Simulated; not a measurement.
# YCl3 monolayer in a perpendicular field

Wanted: the out-of-plane response of the YCl3 monolayer. A positive field points along +c.

Method: plane-wave DFT, PBE-D3(BJ), built-in PAW.

### Step 1. The structure

The cell holds 8 atoms: 6 Cl and 2 Y. Cell: a = 7.168 Å, b = 7.168 Å, c = 37.568 Å, α = 90.0°, β = 90.0°, γ = 120.0°. Vacuum lies along c.

### Step 2. Relaxation

The starting cell is a guess, so the in-plane lattice and the atoms are relaxed first, with the slab cut off from its images along the normal.

Input file input.yaml:

```yaml
crystal:
  lattice:
    - [7.1675, 0.0, 0.0]
    - [-3.58375, 6.2072370816, 0.0]
    - [0.0, 0.0, 37.5683800007]
  atoms:
    - { symbol: Cl, position: [0.64, 0.0, 0.4565009191] }
    - { symbol: Cl, position: [0.0, 0.64, 0.4565009191] }
    - { symbol: Cl, position: [0.36, 0.36, 0.4565009191] }
    - { symbol: "Y", position: [0.3333333333, 0.6666666667, 0.5] }
    - { symbol: "Y", position: [0.6666666667, 0.3333333333, 0.5] }
    - { symbol: Cl, position: [0.36, 0.0, 0.5434990809] }
    - { symbol: Cl, position: [0.0, 0.36, 0.5434990809] }
    - { symbol: Cl, position: [0.64, 0.64, 0.5434990809] }
  periodic: [true, true, false]
kpoints:
  mp_grid: { grid: [6, 6, 1] }
hamiltonian:
  xc: pbe
  dispersion: d3bj
scf:
  occupations: { method: fermi_dirac, width: 0.05 }
  convergence: { dr2_threshold: 1.0e-09 }
relax:
  f_tol: 0.004
  max_steps: 90
  cell: {}
output:
  write_potential: true
  write_density: true
  volumetric_format: npy
```

Launch:

```bash
dft run input.yaml --threads 2 --pin off --max-ram 3072MiB --backend cpu --events-out ev --progress --plain --runs-dir out
```

Numbers of over 12 decimals in the logs are rounded to 6 here.

The program printed:

```text
Warning: relax.cell: scf.convergence.dr2_threshold = 1e-9 eV is looser than the 4.5441659678e-10 eV advised for a relaxation that steers and ends on the stress (1e-10 eV for each atom of the cell: 8, times the square of relax.cell.stress_2d_tol = 0.05 N/m over 13.3 Å (the atoms' height at the walk's start and 5 Å past either face), 3.768e-2 GPa, over a crystal's default 0.05). What an SCF threshold leaves in a stress goes as its square root, and in the free energy as the threshold itself, and one threshold admits the most on a small cell: [figures from the program's tests cut] Set scf.convergence.dr2_threshold to 4.5441659678e-10 eV or tighter. [rest of the remark cut]
Engine: dft, x86_64-unknown-linux-gnu
Pseudopotentials: kind: paw
Pseudopotential: Cl, paw, valence charge 7, recommended cutoff 420 eV (normal), Cl.paw
Pseudopotential: Y, paw, valence charge 11, recommended cutoff 420 eV (normal), Y.paw
Functional definition: PBE
  parameter kappa = 0.804
  parameter beta = 0.066725
  exchange = pbe_x(kappa = kappa, mu = beta*pi^2/3)
  correlation = pbe_c(beta = beta)
Crystal: 8 atoms, lattice volume = 1671.431 Å³
Basis set: ecut = 420 eV, 32519 PW (Γ), exchange–correlation on 96×96×512 points (8 copies of the dense FFT grid, shifted against one another)
Bands: 40, of which v1, the nominal top of the filled ones, is band 32 counted from 1 (31 counted from 0)
Symmetry: 12 space group operations
Space group: P-31m (ITA 162), of the structure as read, at distance tolerance 1.2e-4 Å
k-points: 7 of 36
Non-local potential: Cl, projectors of the file, l = 0: 2, l = 1: 2, l = 2: 2
Non-local potential: Y, projectors of the file, l = 0: 3, l = 1: 2, l = 2: 2, l = 3: 1
PAW form: soft (Blöchl's): semilocal exchange-correlation on the pseudo side does not see the compensation charge
PAW one-centre angular grid: Cl, 110 points (default); XC on 64 Gauss nodes
PAW one-centre angular grid: Y, 590 points (default); XC on 64 Gauss nodes
Initial density: superposition of atomic densities (neutral atoms: chi_scale 0, normalization atom), corrected by the library's trained network
Initial wavefunctions: pseudopotential atomic-orbital guess
Functional: x = pbe(κ = 0.804, μ = 0.219515), c = pbe(β = 0.066725)
SCF iter   1: F=—  HF=-14192.784510 eV  |F-HF|=—  |Δ(HF+E_count)|=         —  Δρ=4.03e-4  dr2=7.53e-3  ethr=1.77e-3  ⟨swp⟩=8.9  Hψ=1433  notcnv=0
preconditioner: auto → Resta (q_TF=auto, 1.584 Å⁻¹)  ε∞=1.5  [insulator: Δε(μ)=4.356 eV  Ē_g=8.872 eV  σ=0.050 eV  W_gap=1.00  n_scr=108 (ndim 8)  ℏωp=6.3 eV  f_vac=0.814  D(μ)=0.00/eV (n_scr^D=0)  ε∞_Penn≈1.5  vacuum switching on, ρ_ref=5.7e-3 e/Å³]
SCF iter   2: F=—  HF=-14192.786315 eV  |F-HF|=—  |Δ(HF+E_count)|=   1.80e-3  Δρ=2.17e-4  dr2=1.36e-3  ethr=1.18e-5  ⟨swp⟩=3.3  Hψ=695  notcnv=0  defer=12
SCF iter   3: F=—  HF=-14192.786708 eV  |F-HF|=—  |Δ(HF+E_count)|=   3.93e-4  Δρ=1.01e-4  dr2=1.90e-4  ethr=2.13e-6  ⟨swp⟩=2.0  Hψ=392  notcnv=0  defer=12
SCF iter   4: F=—  HF=-14192.787633 eV  |F-HF|=—  |Δ(HF+E_count)|=   9.25e-4  Δρ=2.30e-5  dr2=1.12e-5  ethr=2.97e-7  ⟨swp⟩=3.6  Hψ=635  notcnv=0  defer=12
SCF iter   5: F=—  HF=-14192.787676 eV  |F-HF|=—  |Δ(HF+E_count)|=   4.31e-5  Δρ=6.50e-6  dr2=5.96e-7  ethr=1.75e-8  ⟨swp⟩=2.9  Hψ=521  notcnv=0  defer=12
SCF iter   6: F=—  HF=-14192.787706 eV  |F-HF|=—  |Δ(HF+E_count)|=   3.04e-5  Δρ=1.81e-6  dr2=6.32e-8  ethr=9.31e-10  ⟨swp⟩=2.1  Hψ=504  notcnv=0  defer=12
SCF iter   7: F=—  HF=-14192.787706 eV  |F-HF|=—  |Δ(HF+E_count)|=   8.55e-8  Δρ=3.15e-7  dr2=1.54e-9  ethr=9.87e-11  ⟨swp⟩=2.9  Hψ=531  notcnv=0  defer=12
SCF iter   8: F=-14192.787706 eV  HF=-14192.787706 eV  |F-HF|=1.17e-9  |Δ(HF+E_count)|=   2.25e-8  Δρ=5.13e-8  dr2=4.51e-11  ethr=1.56e-12  ⟨swp⟩=9.3  Hψ=1905  notcnv=0
SCF 1 converged in 8 iterations: F = -14192.787706 eV  dr2 = 4.51e-11
  greatest PAW one-centre occupation: 0.993 electrons in one spin orbital (limit 2), on the Y atom at site 4 (counted from 0), in its partial waves of l = 0
relax step   1: F+E_penalty+E_count = -14192.78770614 eV  Δ(F+E_penalty+E_count) = +0.000e0 eV  max|allowed force component| = 1.136e0 eV/Å  Δτ_max = 0.0000 Å  P = -3.485 N/m  Ω = 1671.431 Å³  fix = [c, alpha, beta]  reactions: c +0.000 N/m  (8 SCF iters, accepted)
Crystal: 8 atoms, lattice volume = 1644.749 Å³
Basis set: ecut = 420 eV, 32063 PW (Γ), exchange–correlation on 96×96×512 points (8 copies of the dense FFT grid, shifted against one another)
Initial density: handed on by an earlier stage of this run
Initial wavefunctions: those handed on with the density
iter 1 solved again at ethr=1.33e-3 eV; its pass at ethr=3.10e-3 eV (dr2=8.52e-1 eV) is discarded
SCF iter   1: F=—  HF=-14194.031021 eV  |F-HF|=—  |Δ(HF+E_count)|=         —  Δρ=4.04e-3  dr2=9.22e-1  ethr=1.33e-3  ⟨swp⟩=1.6  Hψ=1618  notcnv=0
preconditioner: auto → Resta (q_TF=auto, 1.588 Å⁻¹)  ε∞=1.5  [insulator: Δε(μ)=4.662 eV  Ē_g=9.277 eV  σ=0.050 eV  W_gap=1.00  n_scr=108 (ndim 8)  ℏωp=6.3 eV  f_vac=0.823  D(μ)=0.00/eV (n_scr^D=0)  ε∞_Penn≈1.5  vacuum switching on, ρ_ref=6.2e-3 e/Å³]
SCF iter   2: F=—  HF=-14193.791701 eV  |F-HF|=—  |Δ(HF+E_count)|=   2.39e-1  Δρ=1.82e-3  dr2=7.57e-2  ethr=1.33e-3  ⟨swp⟩=4.1  Hψ=796  notcnv=0  defer=6
SCF iter   3: F=—  HF=-14193.773202 eV  |F-HF|=—  |Δ(HF+E_count)|=   1.85e-2  Δρ=6.94e-4  dr2=5.35e-3  ethr=1.18e-4  ⟨swp⟩=2.0  Hψ=456  notcnv=0  defer=8
SCF iter   4: F=—  HF=-14193.772469 eV  |F-HF|=—  |Δ(HF+E_count)|=   7.33e-4  Δρ=1.52e-4  dr2=3.84e-4  ethr=8.36e-6  ⟨swp⟩=3.0  Hψ=659  notcnv=0  defer=8
SCF iter   5: F=—  HF=-14193.772475 eV  |F-HF|=—  |Δ(HF+E_count)|=   5.68e-6  Δρ=3.62e-5  dr2=1.32e-5  ethr=6.00e-7  ⟨swp⟩=2.7  Hψ=501  notcnv=0  defer=8
SCF iter   6: F=—  HF=-14193.772498 eV  |F-HF|=—  |Δ(HF+E_count)|=   2.33e-5  Δρ=9.16e-6  dr2=1.30e-6  ethr=2.06e-8  ⟨swp⟩=3.3  Hψ=597  notcnv=0  defer=8
SCF iter   7: F=—  HF=-14193.772533 eV  |F-HF|=—  |Δ(HF+E_count)|=   3.46e-5  Δρ=1.45e-6  dr2=2.73e-8  ethr=2.04e-9  ⟨swp⟩=2.4  Hψ=514  notcnv=0  defer=8
SCF iter   8: F=—  HF=-14193.772533 eV  |F-HF|=—  |Δ(HF+E_count)|=   2.33e-8  Δρ=3.99e-7  dr2=1.70e-9  ethr=4.26e-11  ⟨swp⟩=3.3  Hψ=596  notcnv=0  defer=8
SCF iter   9: F=-14193.772533 eV  HF=-14193.772533 eV  |F-HF|=7.82e-11  |Δ(HF+E_count)|=   2.11e-9  Δρ=6.97e-8  dr2=1.30e-10  ethr=1.56e-12  ⟨swp⟩=9.4  Hψ=1915  notcnv=0
SCF 2 converged in 9 iterations: F = -14193.772533 eV  dr2 = 1.30e-10
[...]
SCF iter   2: F=—  HF=-14193.833538 eV  |F-HF|=—  |Δ(HF+E_count)|=   4.45e-3  Δρ=2.36e-4  dr2=1.83e-3  ethr=2.41e-5  ⟨swp⟩=2.3  Hψ=464  notcnv=0
SCF iter   3: F=—  HF=-14193.833177 eV  |F-HF|=—  |Δ(HF+E_count)|=   3.61e-4  Δρ=9.67e-5  dr2=2.32e-4  ethr=2.86e-6  ⟨swp⟩=3.0  Hψ=566  notcnv=0
SCF iter   4: F=—  HF=-14193.833205 eV  |F-HF|=—  |Δ(HF+E_count)|=   2.82e-5  Δρ=3.36e-5  dr2=2.79e-5  ethr=3.63e-7  ⟨swp⟩=2.7  Hψ=500  notcnv=0
SCF iter   5: F=—  HF=-14193.833212 eV  |F-HF|=—  |Δ(HF+E_count)|=   7.06e-6  Δρ=7.80e-6  dr2=9.83e-7  ethr=4.35e-8  ⟨swp⟩=2.4  Hψ=477  notcnv=0
SCF iter   6: F=—  HF=-14193.833261 eV  |F-HF|=—  |Δ(HF+E_count)|=   4.94e-5  Δρ=1.42e-6  dr2=2.79e-8  ethr=1.54e-9  ⟨swp⟩=2.9  Hψ=626  notcnv=0
SCF iter   7: F=—  HF=-14193.833261 eV  |F-HF|=—  |Δ(HF+E_count)|=   2.68e-8  Δρ=3.18e-7  dr2=1.01e-9  ethr=4.37e-11  ⟨swp⟩=2.9  Hψ=555  notcnv=0
SCF iter   8: F=-14193.833261 eV  HF=-14193.833261 eV  |F-HF|=1.73e-10  |Δ(HF+E_count)|=   2.12e-9  Δρ=7.95e-8  dr2=9.98e-11  ethr=1.56e-12  ⟨swp⟩=9.6  Hψ=1939  notcnv=0
SCF 3 converged in 8 iterations: F = -14193.833261 eV  dr2 = 9.98e-11
relax step   3: F+E_penalty+E_count = -14193.83326139 eV  Δ(F+E_penalty+E_count) = -6.073e-2 eV  max|allowed force component| = 6.218e-2 eV/Å  Δτ_max = 0.0088 Å  P = -0.383 N/m  Ω = 1597.512 Å³  energy of the carried Pulay correction = +1.285e-4 eV  fix = [c, alpha, beta]  reactions: c -0.000 N/m  (8 SCF iters, accepted)
[...]
relax step   4: F+E_penalty+E_count = -14193.86068304 eV  Δ(F+E_penalty+E_count) = -2.742e-2 eV  max|allowed force component| = 3.943e-2 eV/Å  Δτ_max = 0.0353 Å  P = +0.029 N/m  Ω = 1544.680 Å³  energy of the carried Pulay correction = +2.240e-4 eV  fix = [c, alpha, beta]  reactions: c +0.000 N/m  (8 SCF iters, accepted)
[...]
relax step   5: F+E_penalty+E_count = -14193.86434838 eV  Δ(F+E_penalty+E_count) = -3.665e-3 eV  max|allowed force component| = 1.844e-2 eV/Å  Δτ_max = 0.0259 Å  P = +0.029 N/m  Ω = 1534.008 Å³  energy of the carried Pulay correction = +2.437e-4 eV  fix = [c, alpha, beta]  reactions: c +0.000 N/m  (7 SCF iters, accepted)
[...]
relax step   6: F+E_penalty+E_count = -14193.86540340 eV  Δ(F+E_penalty+E_count) = -1.055e-3 eV  max|allowed force component| = 9.023e-4 eV/Å  Δτ_max = 0.0212 Å  P = -0.013 N/m  Ω = 1531.471 Å³  energy of the carried Pulay correction = +2.484e-4 eV  fix = [c, alpha, beta]  reactions: c -0.000 N/m  (7 SCF iters, accepted)
Initial wavefunctions: pseudopotential atomic-orbital guess (no wavefunctions were taken with the density)
iter 1 solved again at ethr=5.03e-8 eV; its pass at ethr=3.10e-3 eV (dr2=3.22e-5 eV) is discarded
SCF iter   1: F=—  HF=-14193.865153 eV  |F-HF|=—  |Δ(HF+E_count)|=         —  Δρ=9.64e-6  dr2=1.48e-7  ethr=5.03e-8  ⟨swp⟩=7.4  Hψ=2987  notcnv=0
preconditioner: auto → Resta (q_TF=auto, 1.607 Å⁻¹)  ε∞=1.4  [insulator: Δε(μ)=5.016 eV  Ē_g=9.832 eV  σ=0.050 eV  W_gap=1.00  n_scr=108 (ndim 8)  ℏωp=6.6 eV  f_vac=0.820  D(μ)=0.00/eV (n_scr^D=0)  ε∞_Penn≈1.4  vacuum switching on, ρ_ref=7.0e-3 e/Å³]
SCF iter   2: F=—  HF=-14193.865168 eV  |F-HF|=—  |Δ(HF+E_count)|=   1.50e-5  Δρ=4.84e-6  dr2=4.01e-8  ethr=2.32e-10  ⟨swp⟩=3.0  Hψ=602  notcnv=0
SCF iter   3: F=—  HF=-14193.865168 eV  |F-HF|=—  |Δ(HF+E_count)|=   1.11e-7  Δρ=1.10e-6  dr2=2.80e-8  ethr=6.27e-11  ⟨swp⟩=2.1  Hψ=508  notcnv=0
SCF iter   4: F=-14193.865168 eV  HF=-14193.865168 eV  |F-HF|=8.99e-10  |Δ(HF+E_count)|=   3.90e-9  Δρ=1.96e-7  dr2=3.81e-10  ethr=1.56e-12  ⟨swp⟩=15.4  Hψ=2464  notcnv=0
SCF 7 converged in 4 iterations: F = -14193.865168 eV  dr2 = 3.81e-10
relax step   7: F+E_penalty+E_count = -14193.86516791 eV  Δ(F+E_penalty+E_count) = +2.355e-4 eV  max|allowed force component| = 9.316e-4 eV/Å  Δτ_max = 0.0000 Å  P = -0.013 N/m  Ω = 1531.471 Å³  fix = [c, alpha, beta]  reactions: c -0.000 N/m  stress off target by 1.31e-2 N/m on what of the cell is left free  SCF on the basis re-selected at this cell (its energy is not comparable with the rows above)  (4 SCF iters)
basis re-selected at this cell: Δ(F+E_penalty+E_count) = +2.355e-4 eV, ΔP = +0.000 N/m vs the last step (what re-selecting the basis moved, of the pressure what is left beyond the Pulay correction that the steps carried, after the strain that the cell walked since its last selection, with what the two solves' SCF thresholds leave and, on support functions, any second-order correction that the steps lacked; it is no m [...]
WARN: The output density's exchange-correlation potential varies sharply where the density is thin. Do not read a vacuum level from v_tot or v_xc, or from such a field of the output density. On a cell that repeats whose density bears no net charge and no dipole along the vacuum's axis use v_es (v_loc + v_h of the components); under efield.dipole_correction with no amplitude use v_es + v_field, which holds any externa [...]
SCF converged after 4 iterations
Free energy (F): -14193.865168 eV
Harris-Foulkes:  -14193.865168 eV  (|F-HF|=8.99e-10)
Internal energy: -14193.865168 eV  (E = F + TS)
E sigma→0 (E₀):  -14193.865168 eV
Fermi energy:    -5.820748 eV
--- Per-component energies (eV) ---
  E_band       = -1122.250084
  E_kinetic    = 1575.125180
  E_local      = -74999.041716  (includes V_loc(G=0)·N_el)
  E_nonlocal   = 269.430153
  E_hartree    = 36625.590174
  E_xc         = -990.912094
  E_vxc        = -1131.896319  (∫ρ·V_xc dr)
  E_paw        = -9606.057876  (= ΣΔE_a)
  E_vpaw       = -87.049099  (= ΣTr[D̂ρ^β])
  E_aug_tail   = 0.000547  (compensation charges beyond the density's cutoff)
  E_ewald      = 32933.047664
  E_disp       = -1.047201  (pairwise vdW)
  E_smearing   = -0.000000  (= −TS)
  E_closure    = 0.000000  (closes the sum)
  Σ components = -14193.865168   (vs F -14193.865168, Δ=0.00e0)
--- Forces (eV/Å), atoms counted from 1 ---
  atom   1  Cl     0.00093161     0.00000000     0.00053154
  atom   2  Cl    -0.00046581     0.00080680     0.00053154
  atom   3  Cl    -0.00046581    -0.00080680     0.00053154
  atom   4  Y     -0.00000000     0.00000000    -0.00000000
  atom   5  Y      0.00000000    -0.00000000     0.00000000
  atom   6  Cl    -0.00093161    -0.00000000    -0.00053154
  atom   7  Cl     0.00046581    -0.00080680    -0.00053154
  atom   8  Cl     0.00046581     0.00080680    -0.00053154
  max |Σ_I F_I| component: 1.19e-18 eV/Å
--- 2D stress c σ (N/m, compression-positive) ---
       -0.013083       0.000000      -0.000000
        0.000000      -0.013083       0.000000
       -0.000000       0.000000      -0.000000
  P = ½ c Tr σ = -0.0131 N/m
--- Band table (eV; the first three rows and the last of 7) ---
  k-point 0: bands = [... 28 lower, -8.4296, -8.4296, -8.4166, -8.4166, -2.8645, -2.7714, -2.7714, -2.6826, ... 4 higher]
  k-point 1: bands = [... 28 lower, -8.5635, -8.4588, -8.4333, -8.3986, -3.0082, -2.9586, -2.8097, -2.5879, ... 4 higher]
  k-point 2: bands = [... 28 lower, -8.5943, -8.4924, -8.3873, -8.3677, -3.2333, -3.1026, -2.8668, -2.6107, ... 4 higher]
  k-point 6: bands = [... 28 lower, -8.6521, -8.4980, -8.4197, -8.4197, -3.3078, -3.3078, -2.9764, -2.4047, ... 4 higher]
--- Relaxed structure (6 steps of the walk, 6 accepted, 1 SCFs on fresh bases) ---
  F+E_penalty+E_count = -14193.86516791 eV   max|allowed force component| = 9.316e-4 eV/Å   (the final SCF, on the basis selected at the relaxed cell)
  cell:  # Å, volume = 1531.4706 Å³
    - [6.860848, 0.0, 0]
    - [-3.430424, 5.941668, 0]
    - [0, 0, 37.5683800007]
  atoms:
    - { symbol: Cl, position: [0.635908, 2.620011508092397e-19, 0.460433] }
    - { symbol: Cl, position: [1.1102230246251565e-16, 0.635908, 0.460433] }
    - { symbol: Cl, position: [0.364092, 0.364092, 0.460433] }
    - { symbol: Y, position: [0.333333, 0.666667, 0.500000] }
    - { symbol: Y, position: [0.666667, 0.333333, 0.500000] }
    - { symbol: Cl, position: [0.364092, 2.620011508092397e-19, 0.539567] }
    - { symbol: Cl, position: [5.551115123125783e-17, 0.364092, 0.539567] }
    - { symbol: Cl, position: [0.635908, 0.635908, 0.539567] }
```

It took 4.4 min on 2 threads of Intel Xeon at 2.50GHz (Skylake/Cascade Lake), shared host; peak memory 1.7 GiB.

The steps of the relaxation:

| step | energy less that of the first step (eV) | largest force component (eV/Å) | volume (Å³) |
| --- | --- | --- | --- |
| 1 | 0.0000 | 1.1358 | 1671.43 |
| 2 | -0.9848 | 0.0765 | 1644.75 |
| 3 | -1.0456 | 0.0622 | 1597.51 |
| 4 | -1.0730 | 0.0394 | 1544.68 |
| 5 | -1.0766 | 0.0184 | 1534.01 |
| 6 | -1.0777 | 0.0009 | 1531.47 |
| 7* | -1.0775 | 0.0009 | 1531.47 |

Relaxation steps marked * repeat the geometry before them on a plane-wave basis chosen anew for their cell, so energy and pressure can jump there.

Forces are held to the 12 operations that the run works with; a distortion that breaks them can't arise in this run.

| cell as run | before | after | change |
| --- | --- | --- | --- |
| a (Å) | 7.168 | 6.861 | -4.3 % |
| b (Å) | 7.168 | 6.861 | -4.3 % |

The atoms that moved most (Å, along periodic axes as changes of fractional coordinates times the final cell, across vacuum about the mean position):

| atom | dx | dy | dz | length |
| --- | --- | --- | --- | --- |
| Cl3 | 0.014 | 0.024 | 0.148 | 0.150 |
| Cl1 | -0.028 | 0.000 | 0.148 | 0.150 |
| Cl2 | 0.014 | -0.024 | 0.148 | 0.150 |
| Cl7 | -0.014 | 0.024 | -0.148 | 0.150 |
| Cl6 | 0.028 | 0.000 | -0.148 | 0.150 |
| Cl8 | -0.014 | -0.024 | -0.148 | 0.150 |

Numbers from this step:

```
gap on the k-mesh : 5.016 eV
```

The lattice constant a goes from 7.168 to 6.861 Å.

(Continued in part 2 of 2.)

[Logs are printed without paths, hosts, clocks, repeated set-up lines and the standing remarks that a program may print on its own settings, such as how far it seeks lower states.]

[Hosts, paths, dates, database ids (printed as entryN), source tags and the programs' standing remarks are cut or masked in the printed files.]

[Maps of the electrostatic potential energy from the program leave out the sawtooth potential of an applied field or a dipole correction, so their vacuum need not be flat; planar profiles and work functions include it.]
